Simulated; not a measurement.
# What other settings do to the phonons of (AlAs)2(GaAs)2 [001] superlattice, started as zinc blende, part 2 of 2

Which inputs matter for the phonons of (AlAs)2(GaAs)2 [001] superlattice, started as zinc blende, and which break the run?

DFT PBEsol, scalar-relativistic, plane waves, PAW.

So far: The starting structure; Modes at Γ.

The structure was built from a prototype and need not be the compound's stable phase.

## Step 2: Modes at Γ (continued)

Without the LO-TO term. Patterns of degenerate modes are one choice out of their space. Modes at Γ, with each element's share of the kinetic energy:

| mode | frequency (cm⁻¹) | symmetry | Al % | As % | Ga % |
| --- | --- | --- | --- | --- | --- |
| 1 | 0.0 | acoustic | 11 | 61 | 28 |
| 2 | 0.0 | acoustic | 11 | 61 | 28 |
| 3 | 0.0 | acoustic | 11 | 61 | 28 |
| 4 | 69.3 | E | 2 | 47 | 51 |
| 5 | 69.3 | E | 2 | 47 | 51 |
| 6 | 73.1 | E | 16 | 61 | 23 |
| 7 | 73.1 | E | 16 | 61 | 23 |
| 8 | 85.5 | E | 25 | 70 | 5 |
| 9 | 85.5 | E | 25 | 70 | 5 |
| 10 | 135.2 | A1 | 6 | 64 | 30 |
| 11 | 137.5 | B2 | 10 | 71 | 19 |
| 12 | 212.7 | B2 | 0 | 100 | 0 |
| 13 | 244.8 | E | 0 | 55 | 45 |
| 14 | 244.8 | E | 0 | 55 | 45 |
| 15 | 252.7 | A1 | 3 | 27 | 70 |
| 16 | 253.6 | E | 0 | 52 | 48 |
| 17 | 253.6 | E | 0 | 52 | 48 |
| 18 | 266.5 | B2 | 0 | 48 | 52 |
| 19 | 332.2 | E | 73 | 27 | 0 |
| 20 | 332.2 | E | 73 | 27 | 0 |
| 21 | 348.8 | E | 73 | 27 | 0 |
| 22 | 348.8 | E | 73 | 27 | 0 |
| 23 | 368.7 | B2 | 79 | 21 | 1 |
| 24 | 383.7 | A1 | 91 | 9 | 0 |

Displacements in mode 5 (69.3 cm⁻¹), the largest set to 1:
```
Al1 -0.01  0.32  0.00
Al2  0.12 -0.34  0.00
As3  0.32 -0.06  0.00
As4  0.40 -0.68  0.00
As5 -0.82  0.16  0.00
As6  0.15  0.57  0.00
Ga7  0.15 -0.98  0.00
Ga8 -0.25  1.00  0.00
```

Displacements in mode 9 (85.5 cm⁻¹), the largest set to 1:
```
Al1 -0.05  1.00  0.00
Al2  0.09 -1.00  0.00
As3  0.96 -0.06  0.00
As4 -0.57 -0.37  0.00
As5  0.25 -0.02  0.00
As6 -0.62  0.45  0.00
Ga7 -0.04  0.29  0.00
Ga8  0.00 -0.28  0.00
```

Before it was imposed, the acoustic sum rule was missed by 4.3e-5 eV/Å² and the charge sum rule by 0.044 e. The charge miss is large and points to the mesh or the basis. The lowest optical mode is real, 69.3 cm⁻¹.

The log warns of the k mesh: “the force constants stand on the 8×8×2 k-mesh, whose period is 7.85 times the interband length at k = (0.0000, 0.0000, 0.0000), direct gap 1.068 eV, under 14: take them and everything formed from them as unconverged”.

## Step 3: Test: Raman by displacements

The change under test: Raman by displacements. Against the base run the input also has a cap on SCF iterations.

File input.yaml:

```yaml
crystal:
  lattice:
    - [2.834636461, 2.834636461, 0.0]
    - [-2.834636461, 2.834636461, 0.0]
    - [0.0, 0.0, 11.3262085505]
  atoms:
    - { symbol: Al, position: [0.0, 0.0, -0.000357357] }
    - { symbol: Al, position: [0.5, 0.5, 0.250357357] }
    - { symbol: As, position: [0.5, 0.0, 0.125] }
    - { symbol: As, position: [1.0, 0.5, 0.3753647145] }
    - { symbol: As, position: [0.5, 0.0, 0.625] }
    - { symbol: As, position: [1.0, 0.5, 0.8746352855] }
    - { symbol: Ga, position: [0.0, 0.0, 0.5004066267] }
    - { symbol: Ga, position: [0.5, 0.5, 0.7495933733] }
kpoints:
  mp_grid: { grid: [8, 8, 2] }
hamiltonian:
  xc: pbesol
scf:
  occupations: { method: fixed }
  max_iter: 70
output:
  eigenvalues: true
phonons:
  method: fd
  dielectric: true
  rigid_motions: translations
  supercell: [1, 1, 1]
  raman: true
```

The run is started by

```console
$ dft run input.yaml --threads 8 --pin off --max-ram 14336MiB --backend cpu --events-out ev --progress --plain --runs-dir out
```

Numbers of over 12 decimals in the logs are rounded to 6 here.

The program printed:

```text
Error: invalid value for `phonons.raman`: set with method: fd — Raman tensors are formed of the response to a field inside a basis, which finite displacements do not solve; remove raman or use method: dfpt
```

The job ended after 0.02 s (8 threads of Arm Neoverse V2, shared host; peak memory 0.031 GiB).

The input was rejected at the start.

The program's message: “Error: invalid value for `phonons.raman`: set with method: fd — Raman tensors are formed of the response to a field inside a basis, which finite displacements do not solve; remove raman or use method: …”

The fault put into the input: Raman tensors asked of finite displacements.

## Step 4: Summary of results

| Quantity | Value |
| --- | --- |
| highest optical mode at the zone centre (no LO-TO term), base | 384 cm⁻¹ |
| lowest optical zone-centre mode, base | 69.3 cm⁻¹ |

**Reading.** With Raman by displacements the run was refused at the start: Raman tensors asked of finite displacements. With the field response the log warns that the k mesh is coarse for the force constants too, so the frequencies may not be converged. The starting cell was built on a prototype and not taken from a measurement, so the phase need not exist. These are harmonic frequencies at zero temperature: anharmonic shifts, linewidths and thermal expansion are left out.

[Logs are printed without paths, hosts, clocks, repeated set-up lines and the standing remarks that a program may print on its own settings, such as how far it seeks lower states.]

[Hosts, paths, dates, database ids (printed as entryN), source tags and the programs' standing remarks are cut or masked in the printed files.]
